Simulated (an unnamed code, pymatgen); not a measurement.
# MgMn₂Si₂: diffraction from a script

Wanted: positions, intensities and indices of the lines of MgMn2Si2. The structure is made up (other elements in a known structure type) and was relaxed with DFT (PBE) in that symmetry; it need not be stable.

Library: pymatgen 2026.9.24; kinematic powder X-ray diffraction, neutral independent atoms without anomalous dispersion, Lorentz-polarisation factor of an unpolarised beam without monochromator.

## Run 1: Cu Kα1 X-rays, λ = 1.54056 Å

sample.cif:

```cif
data_sample
_cell_length_a 3.91324
_cell_length_b 3.91324
_cell_length_c 6.18763
_cell_angle_alpha 90.0000
_cell_angle_beta 90.0000
_cell_angle_gamma 120.0000
_space_group_name_H-M_alt 'P-3m1'
_space_group_IT_number 164
loop_
_space_group_symop_operation_xyz
  'x,y,z'
  '-x,-y,-z'
  '-y,x-y,z'
  'y,-x+y,-z'
  '-x+y,-x,z'
  'x-y,x,-z'
  'y,x,-z'
  '-y,-x,z'
  'x-y,-y,-z'
  '-x+y,y,z'
  '-x,-x+y,-z'
  'x,x-y,z'
loop_
_atom_site_label
_atom_site_type_symbol
_atom_site_fract_x
_atom_site_fract_y
_atom_site_fract_z
_atom_site_occupancy
  Mn1 Mn 0.666667 0.333333 0.35624 1
  Si1 Si 0.666667 0.333333 0.73712 1
  Mg1 Mg 0.000000 0.000000 0.000000 1
```

Contents of run.py:

```python
from pymatgen.analysis.diffraction.xrd import XRDCalculator
from pymatgen.io.cif import CifParser

s = CifParser("sample.cif", occupancy_tolerance=1.01).parse_structures(primitive=False)[0]
print(s.composition.formula, "|", len(s), "sites | density %.3f g/cm^3" % s.density)
calc = XRDCalculator(wavelength="CuKa1", debye_waller_factors={"Mn": 0.24, "Si": 0.29, "Mg": 0.35})
pat = calc.get_pattern(s, two_theta_range=(10, 80))
print("two_theta,d_spacing,intensity,reflections")
for tt, d, i, hkls in zip(pat.x, pat.d_hkls, pat.y, pat.hkls):
    if i < 0.1:
        continue
    print(f"{tt:.3f},{d:.4f},{i:.2f}," + " ".join("(" + " ".join(map(str, h["hkl"])) + ")x%d" % h["multiplicity"] for h in hkls))
```

```console
$ python run.py
```

```text
Mg1 Mn2 Si2 | 5 sites | density 3.852 g/cm^3
two_theta,d_spacing,intensity,reflections
14.302,6.1876,44.81,(0 0 0 1)x2
26.275,3.3890,46.50,(1 0 -1 0)x6
28.834,3.0938,11.31,(0 0 0 2)x2
30.039,2.9723,84.72,(1 0 -1 1)x12
39.403,2.2849,100.00,(1 0 -1 2)x12
43.858,2.0625,19.98,(0 0 0 3)x2
46.367,1.9566,95.54,(2 -1 -1 0)x6
48.773,1.8656,9.83,(2 -1 -1 1)x12
51.849,1.7619,31.05,(1 0 -1 3)x12
54.076,1.6945,5.22,(2 0 -2 0)x6
55.524,1.6537,9.07,(2 -1 -1 2)x12
56.240,1.6343,12.33,(2 0 -2 1)x12
59.729,1.5469,0.11,(0 0 0 4)x2
62.436,1.4862,22.37,(2 0 -2 2)x12
65.727,1.4195,31.44,(2 -1 -1 3)x12
66.373,1.4072,4.58,(1 0 -1 4)x12
72.075,1.3093,10.73,(2 0 -2 3)x12
73.934,1.2809,3.81,(3 -1 -2 0)x12
75.774,1.2543,8.84,(3 -1 -2 1)x24
78.806,1.2135,0.19,(2 -1 -1 4)x12
```

Time and hardware: 1.4 s on 4 threads of Arm Neoverse V2 (shared host), peak memory 0.17 GiB.

20 lines are printed; the strongest is 012 at 39.40° (d = 2.285 Å).

## Run 2: Cu Kα1 X-rays, λ = 1.54056 Å

Changes to sample.cif:

```diff
@@ -31 +31,2 @@
-  Mn1 Mn 0.666667 0.333333 0.35624 1
+  Mn1 Mn 0.666667 0.333333 0.35624 0.96
+  Mg1 Mg 0.666667 0.333333 0.35624 0.04
@@ -33 +34,2 @@
-  Mg1 Mg 0.000000 0.000000 0.000000 1
+  Mg2 Mg 0.000000 0.000000 0.000000 0.92
+  Mn2 Mn 0.000000 0.000000 0.000000 0.08
```

```console
$ python run.py
```

```text
Mg1 Mn2 Si2 | 5 sites | density 3.852 g/cm^3
two_theta,d_spacing,intensity,reflections
14.302,6.1876,38.08,(0 0 0 1)x2
26.275,3.3890,41.16,(1 0 -1 0)x6
28.834,3.0938,10.21,(0 0 0 2)x2
30.039,2.9723,87.49,(1 0 -1 1)x12
39.403,2.2849,100.00,(1 0 -1 2)x12
43.858,2.0625,20.14,(0 0 0 3)x2
46.367,1.9566,96.01,(2 -1 -1 0)x6
48.773,1.8656,8.34,(2 -1 -1 1)x12
51.849,1.7619,29.93,(1 0 -1 3)x12
54.076,1.6945,4.63,(2 0 -2 0)x6
55.524,1.6537,8.20,(2 -1 -1 2)x12
56.240,1.6343,12.73,(2 0 -2 1)x12
62.436,1.4862,22.39,(2 0 -2 2)x12
65.727,1.4195,31.69,(2 -1 -1 3)x12
66.373,1.4072,4.72,(1 0 -1 4)x12
72.075,1.3093,10.36,(2 0 -2 3)x12
73.934,1.2809,3.39,(3 -1 -2 0)x12
75.774,1.2543,9.15,(3 -1 -2 1)x24
76.988,1.2375,0.10,(0 0 0 5)x2
```

Time and hardware: 1.3 s on 4 threads of Arm Neoverse V2, with other jobs on the host, peak memory 0.17 GiB.

19 lines are printed; the strongest is 012 at 39.40° (d = 2.285 Å), with Mg on site 3 exchanged with Mn on site 1, x = 0.08.

## Run 3: Cu Kα1 X-rays, λ = 1.54056 Å

Changes to sample.cif:

```diff
@@ -31,2 +31,2 @@
-  Mn1 Mn 0.666667 0.333333 0.35624 0.96
-  Mg1 Mg 0.666667 0.333333 0.35624 0.04
+  Mn1 Mn 0.666667 0.333333 0.35624 0.925
+  Mg1 Mg 0.666667 0.333333 0.35624 0.075
@@ -34,2 +34,2 @@
-  Mg2 Mg 0.000000 0.000000 0.000000 0.92
-  Mn2 Mn 0.000000 0.000000 0.000000 0.08
+  Mg2 Mg 0.000000 0.000000 0.000000 0.85
+  Mn2 Mn 0.000000 0.000000 0.000000 0.15
```

```console
$ python run.py
```

```text
Mg1 Mn2 Si2 | 5 sites | density 3.852 g/cm^3
two_theta,d_spacing,intensity,reflections
14.302,6.1876,32.58,(0 0 0 1)x2
26.275,3.3890,36.70,(1 0 -1 0)x6
28.834,3.0938,9.27,(0 0 0 2)x2
30.039,2.9723,90.00,(1 0 -1 1)x12
39.403,2.2849,100.00,(1 0 -1 2)x12
43.858,2.0625,20.25,(0 0 0 3)x2
46.367,1.9566,96.30,(2 -1 -1 0)x6
48.773,1.8656,7.12,(2 -1 -1 1)x12
51.849,1.7619,28.99,(1 0 -1 3)x12
54.076,1.6945,4.13,(2 0 -2 0)x6
55.524,1.6537,7.46,(2 -1 -1 2)x12
56.240,1.6343,13.10,(2 0 -2 1)x12
62.436,1.4862,22.40,(2 0 -2 2)x12
65.727,1.4195,31.87,(2 -1 -1 3)x12
66.373,1.4072,4.84,(1 0 -1 4)x12
72.075,1.3093,10.05,(2 0 -2 3)x12
73.934,1.2809,3.03,(3 -1 -2 0)x12
75.774,1.2543,9.43,(3 -1 -2 1)x24
76.988,1.2375,0.12,(0 0 0 5)x2
```

It took 1.3 s on 4 threads of Arm Neoverse V2 (shared host), peak memory 0.17 GiB.

19 lines are printed; the strongest is 012 at 39.40° (d = 2.285 Å), with Mg on site 3 exchanged with Mn on site 1, x = 0.15.

## Run 4: Cu Kα1 X-rays, λ = 1.54056 Å

Changes to sample.cif:

```diff
@@ -31,2 +31,2 @@
-  Mn1 Mn 0.666667 0.333333 0.35624 0.925
-  Mg1 Mg 0.666667 0.333333 0.35624 0.075
+  Mn1 Mn 0.666667 0.333333 0.35624 0.9
+  Mg1 Mg 0.666667 0.333333 0.35624 0.1
@@ -34,2 +34,2 @@
-  Mg2 Mg 0.000000 0.000000 0.000000 0.85
-  Mn2 Mn 0.000000 0.000000 0.000000 0.15
+  Mg2 Mg 0.000000 0.000000 0.000000 0.8
+  Mn2 Mn 0.000000 0.000000 0.000000 0.2
```

```console
$ python run.py
```

```text
Mg1 Mn2 Si2 | 5 sites | density 3.852 g/cm^3
two_theta,d_spacing,intensity,reflections
14.302,6.1876,28.88,(0 0 0 1)x2
26.275,3.3890,33.64,(1 0 -1 0)x6
28.834,3.0938,8.63,(0 0 0 2)x2
30.039,2.9723,91.83,(1 0 -1 1)x12
39.403,2.2849,100.00,(1 0 -1 2)x12
43.858,2.0625,20.32,(0 0 0 3)x2
46.367,1.9566,96.45,(2 -1 -1 0)x6
48.773,1.8656,6.31,(2 -1 -1 1)x12
51.849,1.7619,28.33,(1 0 -1 3)x12
54.076,1.6945,3.79,(2 0 -2 0)x6
55.524,1.6537,6.95,(2 -1 -1 2)x12
56.240,1.6343,13.36,(2 0 -2 1)x12
62.436,1.4862,22.41,(2 0 -2 2)x12
65.727,1.4195,31.98,(2 -1 -1 3)x12
66.373,1.4072,4.93,(1 0 -1 4)x12
72.075,1.3093,9.83,(2 0 -2 3)x12
73.934,1.2809,2.79,(3 -1 -2 0)x12
75.774,1.2543,9.64,(3 -1 -2 1)x24
76.988,1.2375,0.13,(0 0 0 5)x2
```

Time and hardware: 1.4 s on 4 threads of Arm Neoverse V2, on a shared host, peak memory 0.17 GiB.

19 lines are printed; the strongest is 012 at 39.40° (d = 2.285 Å), with Mg on site 3 exchanged with Mn on site 1, x = 0.2.

## Run 5: Cu Kα1 X-rays, λ = 1.54056 Å

Changes to sample.cif:

```diff
@@ -31,2 +31,2 @@
-  Mn1 Mn 0.666667 0.333333 0.35624 0.9
-  Mg1 Mg 0.666667 0.333333 0.35624 0.1
+  Mn1 Mn 0.666667 0.333333 0.35624 0.875
+  Mg1 Mg 0.666667 0.333333 0.35624 0.125
@@ -34,2 +34,2 @@
-  Mg2 Mg 0.000000 0.000000 0.000000 0.8
-  Mn2 Mn 0.000000 0.000000 0.000000 0.2
+  Mg2 Mg 0.000000 0.000000 0.000000 0.75
+  Mn2 Mn 0.000000 0.000000 0.000000 0.25
```

```console
$ python run.py
```

```text
Mg1 Mn2 Si2 | 5 sites | density 3.852 g/cm^3
two_theta,d_spacing,intensity,reflections
14.302,6.1876,25.39,(0 0 0 1)x2
26.275,3.3890,30.69,(1 0 -1 0)x6
28.834,3.0938,8.00,(0 0 0 2)x2
30.039,2.9723,93.70,(1 0 -1 1)x12
39.403,2.2849,100.00,(1 0 -1 2)x12
43.858,2.0625,20.38,(0 0 0 3)x2
46.367,1.9566,96.54,(2 -1 -1 0)x6
48.773,1.8656,5.54,(2 -1 -1 1)x12
51.849,1.7619,27.69,(1 0 -1 3)x12
54.076,1.6945,3.46,(2 0 -2 0)x6
55.524,1.6537,6.45,(2 -1 -1 2)x12
56.240,1.6343,13.63,(2 0 -2 1)x12
62.436,1.4862,22.42,(2 0 -2 2)x12
65.727,1.4195,32.07,(2 -1 -1 3)x12
66.373,1.4072,5.02,(1 0 -1 4)x12
72.075,1.3093,9.62,(2 0 -2 3)x12
73.934,1.2809,2.56,(3 -1 -2 0)x12
75.774,1.2543,9.85,(3 -1 -2 1)x24
76.988,1.2375,0.14,(0 0 0 5)x2
```

Run time: 1.3 s on 4 threads of Arm Neoverse V2, on a shared host, peak memory 0.17 GiB.

19 lines are printed; the strongest is 012 at 39.40° (d = 2.285 Å), with Mg on site 3 exchanged with Mn on site 1, x = 0.25.

**Reading.** The cell of run 1 is trigonal, P-3m1. In the true structure no condition holds for general hkl: the lattice is primitive. The space group sets no further condition on zones or rows. Absences alone leave P3, P-3, P312, P321, P3m1, P31m, P-31m, P-3m1, P6, P-6, P6/m, P622, P6mm, P-6m2, P-62m and P6/mmm; intensities must choose among them. pymatgen writes hexagonal indices with four numbers and prints one member of each family of equal d, which need not be the member that the centring allows; its multiplicities count absent members too.

[Logs are printed without paths, hosts, clocks, repeated set-up lines and the standing remarks that a program may print on its own settings, such as how far it seeks lower states.]

[A formula made up here can match a known compound.]
